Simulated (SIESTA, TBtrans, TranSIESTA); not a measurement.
# Transport through Os chain with one bond drawn out by 0.3 Å, first of a series, part 3 of 5

Aim: the trend of the conductance over a series that starts from Os chain with one bond drawn out by 0.3 Å. The current runs along the third cell vector; the first and last atoms are layers of the leads.

SIESTA 5.4.2, TranSIESTA 5.4.2 and TBtrans 5.4.2; LDA, numerical atomic orbitals (SZP), PseudoDojo norm-conserving files converted to PSML; Green functions with half-infinite leads (the session's first sound run).

So far, transmission at the Fermi level: step 4 (transmission at zero bias, case stretch 0.3 Å) 5.31. Also open channels of the lead: step 4 6.00.

### Step 6. Transmission and current under bias, case stretch 0.3 Å

This step: LDA, numerical atomic orbitals (SZP), PseudoDojo norm-conserving files converted to PSML; open system by non-equilibrium Green functions (TBtrans 5.4.2).

The transmission is formed anew from the Hamiltonian under bias, and the current is its integral weighted by the difference of the leads' Fermi functions.

TBT.fdf

```
TS.Voltage 0.5 eV
%block TBT.k
  1 0 0 0.0
  0 1 0 0.0
  0 0 1 0.0
%endblock TBT.k
%block TBT.Contour.line
  from -2.0125 eV to 2.0125 eV
  delta 0.025 eV
  method mid-rule
%endblock TBT.Contour.line
TBT.T.Bulk true
TBT.DOS.Gf true
TBT.T.Eig 3
TBT.Elecs.Eta 0.0001 eV
TBT.DOS.A true
TBT.Current.Orb true
%include DEV.fdf
```

The run is started by

```console
> OMP_NUM_THREADS=1 mpirun -n 4 tbtrans TBT.fdf > s0.tbt0.5.out
```

What it wrote:

```text
[set-up: chosen lines alone; mixer, timer, moment and ruler lines and repeats of a warning are left out throughout]
                           *  WELCOME TO TBtrans  *
reinit: Reading from file TBT.fdf
reinit: System Label: DEV
tbt: Number of transport k-points = 1
tbt: Electronic temperature (reference)             =  300.0000 K
tbt: Voltage                                        =    0.5000 Volts
tbt:           >> Electrodes <<
tbt: >> Left
tbt:   Chemical shift                               =    0.250000 eV
tbt:   Electronic temperature                       =  300.000000 K
tbt:   Electrode self-energy imaginary Eta          =  0.1000E-03 eV
tbt: >> Right
tbt:   Chemical shift                               =   -0.250000 eV
tbt:   Electronic temperature                       =  300.000000 K
tbt:   Electrode self-energy imaginary Eta          =  0.1000E-03 eV
ts:              >> TBtrans contour <<
 Left principal cell is perfect!
 Right principal cell is perfect!
Region (4): [A]-device
  [ 5 -- 8 ]
  [ 1 -- 4 ]
  [ 5 -- 7 ]
  [ 9 -- 12 ]
  [ 6 -- 8 ]
Region (3): [TRI] device region
tbt: [memory] sum of electrode and sparse: 555.703 kB
tbt: Estimated file size of DEV.TBT.nc: 1.598 MB
[...]
Currents (ensure entire Fermi function window):
Left -> Right, V [V] / I [A]: 0.500000     V / 0.851512E-04 A
Left -> Right, V [V] / P [W]: 0.500000     V / -.216216E-04 W
```

It took 1.3 s on 4 MPI ranks of Arm Neoverse V2, shared host; peak memory 0.18 GiB.

Numbers from this step:

```
transmission at the Fermi level : 4.586
current                         : 1.70e-4 A, both spins
```

One spin; bias 0.5 V. Table of transmission by energy, zero at the mean Fermi level:

energy (eV), transmission and a bar from the least value:
```
   -2.000       2.59 
   -1.800       2.77 ###
   -1.600       2.93 #####
   -1.400       3.05 #######
   -1.200       3.15 ########
   -1.000       3.24 #########
   -0.975       4.03 #####################
   -0.800       3.99 ####################
   -0.600       4.29 ########################
   -0.400       4.30 ########################
   -0.200       4.36 #########################
    0.000       4.59 ############################
    0.100       4.69 ##############################
    0.200       3.54 ##############
    0.400       3.55 ##############
    0.600       3.56 ##############
    0.800       3.57 ##############
    1.000       3.58 ##############
    1.200       2.81 ###
    1.400       2.81 ###
    1.600       2.80 ###
    1.800       2.78 ###
    2.000       2.63 #
```

The current is 170 μA for both spins, so I/V is 4.40 G0. TBtrans prints one spin, half of that. By hand: Landauer's sum over the window from -0.25 to 0.25 eV: T at five even points is 4.33, 4.43, 4.59, 4.69, 3.54, Simpson's rule gives a mean of 4.46, and I ≈ 77.48 µS × 4.46 × 0.5 V = 173 μA, with sharp Fermi edges.

### Step 7. Self-consistent junction, 0 V, case stretch 0.7 Å

This step: LDA, numerical atomic orbitals (SZP), PseudoDojo norm-conserving files converted to PSML; open system by non-equilibrium Green functions (TranSIESTA 5.4.2).

Changed here: stretch 0.7 Å.

DEV.fdf

```
SystemLabel DEV
NumberOfAtoms 12
NumberOfSpecies 1
%block ChemicalSpeciesLabel
  1 76 Os
%endblock ChemicalSpeciesLabel
LatticeConstant 1.0 Ang
%block LatticeVectors
  9.000000 0.000000 0.000000
  0.000000 9.000000 0.000000
  0.000000 0.000000 28.060000
%endblock LatticeVectors
AtomicCoordinatesFormat Ang
%block AtomicCoordinatesAndAtomicSpecies
  4.500000 4.500000 1.140000 1
  4.500000 4.500000 3.420000 1
  4.500000 4.500000 5.700000 1
  4.500000 4.500000 7.980000 1
  4.500000 4.500000 10.260000 1
  4.500000 4.500000 12.540000 1
  4.500000 4.500000 15.520000 1
  4.500000 4.500000 17.800000 1
  4.500000 4.500000 20.080000 1
  4.500000 4.500000 22.360000 1
  4.500000 4.500000 24.640000 1
  4.500000 4.500000 26.920000 1
%endblock AtomicCoordinatesAndAtomicSpecies
XC.Functional LDA
XC.Authors PW92
PAO.BasisSize SZP
PAO.EnergyShift 0.01 Ry
PAO.SplitNorm 0.15
Mesh.Cutoff 300 Ry
ElectronicTemperature 300 K
Spin non-polarized
MaxSCFIterations 200
SCF.MustConverge true
SCF.DM.Tolerance 0.002
SCF.H.Tolerance 0.03 eV
TS.SCF.DM.Tolerance 0.0001
TS.SCF.H.Tolerance 2.205e-04 Ry
SCF.Mixer.Method Pulay
SCF.Mixer.Weight 0.1
SCF.Mixer.History 10
WriteMullikenPop 1
%block kgrid.MonkhorstPack
  1 0 0 0.0
  0 1 0 0.0
  0 0 6 0.0
%endblock kgrid.MonkhorstPack
%block TS.Elecs
  Left
  Right
%endblock TS.Elecs
%block TS.Elec.Left
  HS ELEC.TSHS
  DM-init bulk
  chemical-potential Left
  semi-inf-direction -A3
  electrode-position 1
  bulk true
  Eta 0.0001 eV
  Out-of-core true
  tbt.Out-of-core false
%endblock TS.Elec.Left
%block TS.Elec.Right
  HS ELEC.TSHS
  DM-init bulk
  chemical-potential Right
  semi-inf-direction +A3
  electrode-position end -1
  bulk true
  Eta 0.0001 eV
  Out-of-core true
  tbt.Out-of-core false
%endblock TS.Elec.Right
%block TS.ChemPots
  Left
  Right
%endblock TS.ChemPots
%block TS.ChemPot.Left
  mu V/2
  contour.eq
    begin
      C-Left
      T-Left
    end
%endblock TS.ChemPot.Left
%block TS.Contour.C-Left
  part circle
  from -110.0 eV + V/2 to -10 kT + V/2
  points 40
  method g-legendre
%endblock TS.Contour.C-Left
%block TS.Contour.T-Left
  part tail
  from prev to inf
  points 10
  method g-fermi
%endblock TS.Contour.T-Left
%block TS.ChemPot.Right
  mu -V/2
  contour.eq
    begin
      C-Right
      T-Right
    end
%endblock TS.ChemPot.Right
%block TS.Contour.C-Right
  part circle
  from -110.0 eV - V/2 to -10 kT - V/2
  points 40
  method g-legendre
%endblock TS.Contour.C-Right
%block TS.Contour.T-Right
  part tail
  from prev to inf
  points 10
  method g-fermi
%endblock TS.Contour.T-Right
TS.Elecs.Neglect.Principal true
TS.Contours.Eq.Pole 2.5 eV
%block TS.Contours.nEq
  neq
%endblock TS.Contours.nEq
%block TS.Contour.nEq.neq
  part line
  from -|V|/2 - 5 kT to |V|/2 + 5 kT
  delta 0.02 eV
  method mid-rule
%endblock TS.Contour.nEq.neq
SaveElectrostaticPotential true
DM.UseSaveDM true
SolutionMethod transiesta
TS.Voltage 0 eV
TS.SCF.dQ.Converge false
TS.Contours.nEq.Eta 0.005 eV
```

The run is started by

```console
> OMP_NUM_THREADS=1 mpirun -n 4 siesta DEV.fdf > s1.scf0.out
```

What it wrote:

```text
[...]
initatomlists: Number of atoms, orbitals, and projectors:     12   156   384
siesta: k-grid: Number of k-points = 4
ts: Voltage                                         =    0.0000 Volts
Attempting to read DM, EDM from TSDE file... Failed...
Attempting to read DM from file... Failed...
InitMesh: MESH = 96 x 96 x 300 = 2764800
[...]
iscf     Eharris(eV)        E_KS(eV)     FreeEng(eV)     dDmax    Ef(eV) dHmax(eV)
[...]
ts-scf:   12   -40343.126579   -40343.207080   -40343.207080  0.004701 -3.501819  0.027735
[...]
ts-q:    62.840    62.910     1.137    62.910     1.137  0.238E-01
ts-scf:   15   -40343.196304   -40343.196701   -40343.196701  0.000019 -3.501819  0.000571
[...]
SCF Convergence by DM+H criterion
max |DM_out - DM_in|         :     0.0000189079
max |H_out - H_in|      (eV) :     0.0005705842
     Q(TS) - Q(dev)          :     0.0238218720
SCF cycle converged after 15 iterations
Total charge                  [Q]  :    192.02382
Excess charge                [dQ]  :  2.38219E-02
siesta:         Total =  -32967.028518
siesta:         Fermi =      -3.501819
dhscf: Vacuum level (max, mean) =    0.043487   -0.028616 eV
Job completed
```

Wall time 10 s (4 MPI ranks); peak memory 0.91 GiB.

This step gave:

```yaml
excess_charge_of_the_open_region: 0.0238 e
```

The open region is not held to a fixed charge; it ends 0.024 electron over neutrality, which is small. The largest force on an atom between the electrode layers and over 3 Å from them is 1.6 eV/Å, so this geometry lies well off its minimum at this level.

### Step 8. T(E) at 0 V, case stretch 0.7 Å

This step: LDA, numerical atomic orbitals (SZP), PseudoDojo norm-conserving files converted to PSML; open system by non-equilibrium Green functions (TBtrans 5.4.2).

TBT.fdf: that of step 6 with these lines changed.

```diff
@@ -1,2 +1,2 @@
-TS.Voltage 0.5 eV
+TS.Voltage 0 eV
 %block TBT.k
```

The run is started by

```console
> OMP_NUM_THREADS=1 mpirun -n 4 tbtrans TBT.fdf > s1.tbt0.out
```

What it wrote:

```text
[set-up: chosen lines alone; mixer, timer, moment and ruler lines and repeats of a warning are left out throughout]
                           *  WELCOME TO TBtrans  *
reinit: Reading from file TBT.fdf
reinit: System Label: DEV
tbt: Number of transport k-points = 1
tbt: Electronic temperature (reference)             =  300.0000 K
tbt: No applied bias
tbt:           >> Electrodes <<
tbt: >> Left
tbt:   Chemical shift                               =    0.000000 eV
tbt:   Electronic temperature                       =  300.000000 K
[...]
tbt:   Chemical shift                               =    0.000000 eV
tbt:   Electronic temperature                       =  300.000000 K
tbt:   Electrode self-energy imaginary Eta          =  0.1000E-03 eV
ts:              >> TBtrans contour <<
 Left principal cell is perfect!
 Right principal cell is perfect!
Region (4): [A]-device
  [ 5 -- 8 ]
  [ 1 -- 4 ]
  [ 5 -- 7 ]
  [ 9 -- 12 ]
  [ 6 -- 8 ]
Region (3): [TRI] device region
tbt: [memory] sum of electrode and sparse: 542.539 kB
tbt: Estimated file size of DEV.TBT.nc: 1.468 MB
[...]
Currents (ensure entire Fermi function window):
Left -> Right, V [V] / I [A]:  0.00000     V /  0.00000     A
Left -> Right, V [V] / P [W]:  0.00000     V /  0.00000     W
```

Wall time 1.3 s (4 MPI ranks); peak memory 0.19 GiB.

The conductance is 2.78 G0, 0.53 times that of the case stretch 0.3 Å. The largest eigenchannels at the Fermi level pass 0.99, 0.46 and 0.46; of T(E_F) = 2.80, 0.89 runs in channels that were not listed.

### Step 9. Self-consistent junction under bias, case stretch 0.7 Å, bias 0.5 V

This step: LDA, numerical atomic orbitals (SZP), PseudoDojo norm-conserving files converted to PSML; open system by non-equilibrium Green functions (TranSIESTA 5.4.2).

At this level the bias starts from its own zero-bias density: 0.5 V.

DEV.fdf: that of step 7 with these lines changed.

```diff
@@ -35,3 +35,3 @@
 Spin non-polarized
-MaxSCFIterations 200
+MaxSCFIterations 120
 SCF.MustConverge true
@@ -40,6 +40,6 @@
 TS.SCF.DM.Tolerance 0.0001
-TS.SCF.H.Tolerance 2.205e-04 Ry
+TS.SCF.H.Tolerance 3.675e-04 Ry
 SCF.Mixer.Method Pulay
 SCF.Mixer.Weight 0.1
-SCF.Mixer.History 10
+SCF.Mixer.History 4
 WriteMullikenPop 1
@@ -134,3 +134,3 @@
 SolutionMethod transiesta
-TS.Voltage 0 eV
+TS.Voltage 0.5 eV
 TS.SCF.dQ.Converge false
```

The run is started by

```console
> OMP_NUM_THREADS=1 mpirun -n 4 siesta DEV.fdf > s1.scf0.5.out
```

What it wrote:

```text
[...]
initatomlists: Number of atoms, orbitals, and projectors:     12   156   384
siesta: k-grid: Number of k-points = 4
ts: Voltage                                         =    0.5000 Volts
Attempting to read DM, EDM from TSDE file... Succeeded...
InitMesh: MESH = 96 x 96 x 300 = 2764800
[...]
iscf     Eharris(eV)        E_KS(eV)     FreeEng(eV)     dDmax    Ef(eV) dHmax(eV)
[...]
ts-scf:   60   -40343.074115   -40343.073370   -40343.073370  0.000107 -3.501819  0.004481
ts-q:    62.845    62.910     1.137    62.910     1.129  0.221E-01
[...]
ts-q:    62.846    62.910     1.137    62.910     1.129  0.227E-01
ts-scf:   63   -40343.074601   -40343.074180   -40343.074180  0.000051 -3.501819  0.002946
[...]
SCF Convergence by DM+H criterion
max |DM_out - DM_in|         :     0.0000514593
max |H_out - H_in|      (eV) :     0.0029458014
     Q(TS) - Q(dev)          :     0.0227370767
SCF cycle converged after 63 iterations
Total charge                  [Q]  :    192.02274
Excess charge                [dQ]  :  2.27371E-02
siesta:         Total =  -32966.905996
siesta:         Fermi =      -3.501819
dhscf: Vacuum level (max, mean) =    0.233560   -0.029070 eV
Job completed
```

Run time: 20 s. Hardware: 4 MPI ranks; peak memory 1 GiB.

The open region is not held to a fixed charge; it ends 0.023 electron over neutrality, which is small.

### Step 10. Transmission and current under bias, case stretch 0.7 Å, bias 0.5 V

This step: LDA, numerical atomic orbitals (SZP), PseudoDojo norm-conserving files converted to PSML; open system by non-equilibrium Green functions (TBtrans 5.4.2).

TBT.fdf: that of step 8 with these lines changed.

```diff
@@ -1,2 +1,2 @@
-TS.Voltage 0 eV
+TS.Voltage 0.5 eV
 %block TBT.k
```

The run is started by

```console
> OMP_NUM_THREADS=1 mpirun -n 4 tbtrans TBT.fdf > s1.tbt0.5.out
```

What it wrote:

```text
[set-up: chosen lines alone; mixer, timer, moment and ruler lines and repeats of a warning are left out throughout]
                           *  WELCOME TO TBtrans  *
reinit: Reading from file TBT.fdf
reinit: System Label: DEV
tbt: Number of transport k-points = 1
tbt: Electronic temperature (reference)             =  300.0000 K
tbt: Voltage                                        =    0.5000 Volts
tbt:           >> Electrodes <<
tbt: >> Left
tbt:   Chemical shift                               =    0.250000 eV
tbt:   Electronic temperature                       =  300.000000 K
[...]
tbt:   Chemical shift                               =   -0.250000 eV
tbt:   Electronic temperature                       =  300.000000 K
tbt:   Electrode self-energy imaginary Eta          =  0.1000E-03 eV
ts:              >> TBtrans contour <<
 Left principal cell is perfect!
 Right principal cell is perfect!
Region (4): [A]-device
  [ 5 -- 8 ]
  [ 1 -- 4 ]
  [ 5 -- 7 ]
  [ 9 -- 12 ]
  [ 6 -- 8 ]
Region (3): [TRI] device region
tbt: [memory] sum of electrode and sparse: 542.539 kB
tbt: Estimated file size of DEV.TBT.nc: 1.468 MB
[...]
Currents (ensure entire Fermi function window):
Left -> Right, V [V] / I [A]: 0.500000     V / 0.462195E-04 A
Left -> Right, V [V] / P [W]: 0.500000     V / -.116530E-04 W
```

Wall time 1.3 s (4 MPI ranks); peak memory 0.19 GiB.

The current is 92.4 μA for both spins, so I/V is 2.39 G0. TBtrans prints one spin, half of that. By hand: Landauer's sum over the window from -0.25 to 0.25 eV: T at five even points is 2.31, 2.43, 2.47, 2.39, 2.21, Simpson's rule gives a mean of 2.40, and I ≈ 77.48 µS × 2.40 × 0.5 V = 92.9 μA, with sharp Fermi edges.

### Step 11. T(E) at 0 V, case stretch 1.2 Å

Changed here: stretch 1.2 Å. The self-consistent run for this step, of the same form as before, is left out; it ended after 33 cycles with 0.032 electron out of balance.

TBT.fdf: that of step 10 with these lines changed.

```diff
@@ -1,2 +1,2 @@
-TS.Voltage 0.5 eV
+TS.Voltage 0 eV
 %block TBT.k
```

The run is started by

```console
> OMP_NUM_THREADS=1 mpirun -n 4 tbtrans TBT.fdf > s2.tbt0.out
```

What it wrote:

```text
[set-up: chosen lines alone; mixer, timer, moment and ruler lines and repeats of a warning are left out throughout]
                           *  WELCOME TO TBtrans  *
reinit: Reading from file TBT.fdf
reinit: System Label: DEV
tbt: Number of transport k-points = 1
tbt: Electronic temperature (reference)             =  300.0000 K
tbt: No applied bias
tbt:           >> Electrodes <<
tbt: >> Left
tbt:   Chemical shift                               =    0.000000 eV
tbt:   Electronic temperature                       =  300.000000 K
[...]
tbt:   Chemical shift                               =    0.000000 eV
tbt:   Electronic temperature                       =  300.000000 K
tbt:   Electrode self-energy imaginary Eta          =  0.1000E-03 eV
ts:              >> TBtrans contour <<
 Left principal cell is perfect!
 Right principal cell is perfect!
Region (4): [A]-device
  [ 5 -- 8 ]
  [ 1 -- 4 ]
  [ 5 -- 7 ]
  [ 9 -- 12 ]
  [ 6 -- 8 ]
Region (3): [TRI] device region
tbt: [memory] sum of electrode and sparse: 541.016 kB
tbt: Estimated file size of DEV.TBT.nc: 1.449 MB
[...]
Currents (ensure entire Fermi function window):
Left -> Right, V [V] / I [A]:  0.00000     V /  0.00000     A
Left -> Right, V [V] / P [W]:  0.00000     V /  0.00000     W
```

Elapsed: 1.3 s, on 4 MPI ranks; peak memory 0.19 GiB.

The conductance is 1.15 G0, 0.22 times that of the case stretch 0.3 Å. The largest eigenchannels at the Fermi level pass 0.89, 0.095 and 0.095; of T(E_F) = 1.15, 0.071 runs in channels that were not listed.

### Step 12. Self-consistent junction under bias, case stretch 1.2 Å, bias 0.5 V

This step: LDA, numerical atomic orbitals (SZP), PseudoDojo norm-conserving files converted to PSML; open system by non-equilibrium Green functions (TranSIESTA 5.4.2).

At this level the bias starts from its own zero-bias density: 0.5 V.

DEV.fdf: that of step 9 with these lines changed.

```diff
@@ -10,3 +10,3 @@
   0.000000 9.000000 0.000000
-  0.000000 0.000000 28.060000
+  0.000000 0.000000 28.560000
 %endblock LatticeVectors
@@ -20,8 +20,8 @@
   4.500000 4.500000 12.540000 1
-  4.500000 4.500000 15.520000 1
-  4.500000 4.500000 17.800000 1
-  4.500000 4.500000 20.080000 1
-  4.500000 4.500000 22.360000 1
-  4.500000 4.500000 24.640000 1
-  4.500000 4.500000 26.920000 1
+  4.500000 4.500000 16.020000 1
+  4.500000 4.500000 18.300000 1
+  4.500000 4.500000 20.580000 1
+  4.500000 4.500000 22.860000 1
+  4.500000 4.500000 25.140000 1
+  4.500000 4.500000 27.420000 1
 %endblock AtomicCoordinatesAndAtomicSpecies
```

The run is started by

```console
> OMP_NUM_THREADS=1 mpirun -n 4 siesta DEV.fdf > s2.scf0.5.out
```

What it wrote:

```text
[...]
initatomlists: Number of atoms, orbitals, and projectors:     12   156   384
siesta: k-grid: Number of k-points = 4
ts: Voltage                                         =    0.5000 Volts
Attempting to read DM, EDM from TSDE file... Succeeded...
InitMesh: MESH = 96 x 96 x 300 = 2764800
[...]
iscf     Eharris(eV)        E_KS(eV)     FreeEng(eV)     dDmax    Ef(eV) dHmax(eV)
[...]
ts-scf:   52   -40342.069547   -40342.068938   -40342.068938  0.000161 -3.446381  0.004941
ts-q:    62.846    62.910     1.140    62.910     1.135  0.310E-01
[...]
ts-q:    62.847    62.910     1.140    62.910     1.135  0.315E-01
ts-scf:   55   -40342.069953   -40342.069210   -40342.069210  0.000060 -3.446381  0.003018
[...]
SCF Convergence by DM+H criterion
max |DM_out - DM_in|         :     0.0000603005
max |H_out - H_in|      (eV) :     0.0030179280
     Q(TS) - Q(dev)          :     0.0314587867
SCF cycle converged after 55 iterations
Total charge                  [Q]  :    192.03146
Excess charge                [dQ]  :  3.14588E-02
siesta:         Total =  -32965.901026
siesta:         Fermi =      -3.446381
dhscf: Vacuum level (max, mean) =    0.244175   -0.032971 eV
Job completed
```

Elapsed: 18 s, on 4 MPI ranks; peak memory 0.97 GiB.

The open region is not held to a fixed charge; it ends 0.032 electron over neutrality, which can shift levels.

### Step 13. Transmission and current under bias, case stretch 1.2 Å, bias 0.5 V

This step: LDA, numerical atomic orbitals (SZP), PseudoDojo norm-conserving files converted to PSML; open system by non-equilibrium Green functions (TBtrans 5.4.2).

TBT.fdf: that of step 11 with these lines changed.

```diff
@@ -1,2 +1,2 @@
-TS.Voltage 0 eV
+TS.Voltage 0.5 eV
 %block TBT.k
```

The run is started by

```console
> OMP_NUM_THREADS=1 mpirun -n 4 tbtrans TBT.fdf > s2.tbt0.5.out
```

What it wrote:

```text
[set-up: chosen lines alone; mixer, timer, moment and ruler lines and repeats of a warning are left out throughout]
                           *  WELCOME TO TBtrans  *
reinit: Reading from file TBT.fdf
reinit: System Label: DEV
tbt: Number of transport k-points = 1
tbt: Electronic temperature (reference)             =  300.0000 K
tbt: Voltage                                        =    0.5000 Volts
tbt:           >> Electrodes <<
tbt: >> Left
tbt:   Chemical shift                               =    0.250000 eV
tbt:   Electronic temperature                       =  300.000000 K
[...]
tbt:   Chemical shift                               =   -0.250000 eV
tbt:   Electronic temperature                       =  300.000000 K
tbt:   Electrode self-energy imaginary Eta          =  0.1000E-03 eV
ts:              >> TBtrans contour <<
 Left principal cell is perfect!
 Right principal cell is perfect!
Region (4): [A]-device
  [ 5 -- 8 ]
  [ 1 -- 4 ]
  [ 5 -- 7 ]
  [ 9 -- 12 ]
  [ 6 -- 8 ]
Region (3): [TRI] device region
tbt: [memory] sum of electrode and sparse: 541.016 kB
tbt: Estimated file size of DEV.TBT.nc: 1.449 MB
[...]
Currents (ensure entire Fermi function window):
Left -> Right, V [V] / I [A]: 0.500000     V / 0.214705E-04 A
Left -> Right, V [V] / P [W]: 0.500000     V / -.531808E-05 W
```

Run time: 1.3 s. Hardware: 4 MPI ranks; peak memory 0.2 GiB.

The current is 42.9 μA for both spins, so I/V is 1.11 G0. TBtrans prints one spin, half of that. By hand: Landauer's sum over the window from -0.25 to 0.25 eV: T at five even points is 1.07, 1.10, 1.11, 1.12, 1.13, Simpson's rule gives a mean of 1.11, and I ≈ 77.48 µS × 1.11 × 0.5 V = 43.0 μA, with sharp Fermi edges.

[end of part 3 of 5]

[Logs are printed without paths, hosts, clocks, repeated set-up lines and the standing remarks that a program may print on its own settings, such as how far it seeks lower states.]

[Hosts, paths, dates, database ids (printed as entryN), source tags and the programs' standing remarks are cut or masked in the printed files.]

[The hand estimate by Mott's formula is printed only where it lies within 25 % of the full integral.]
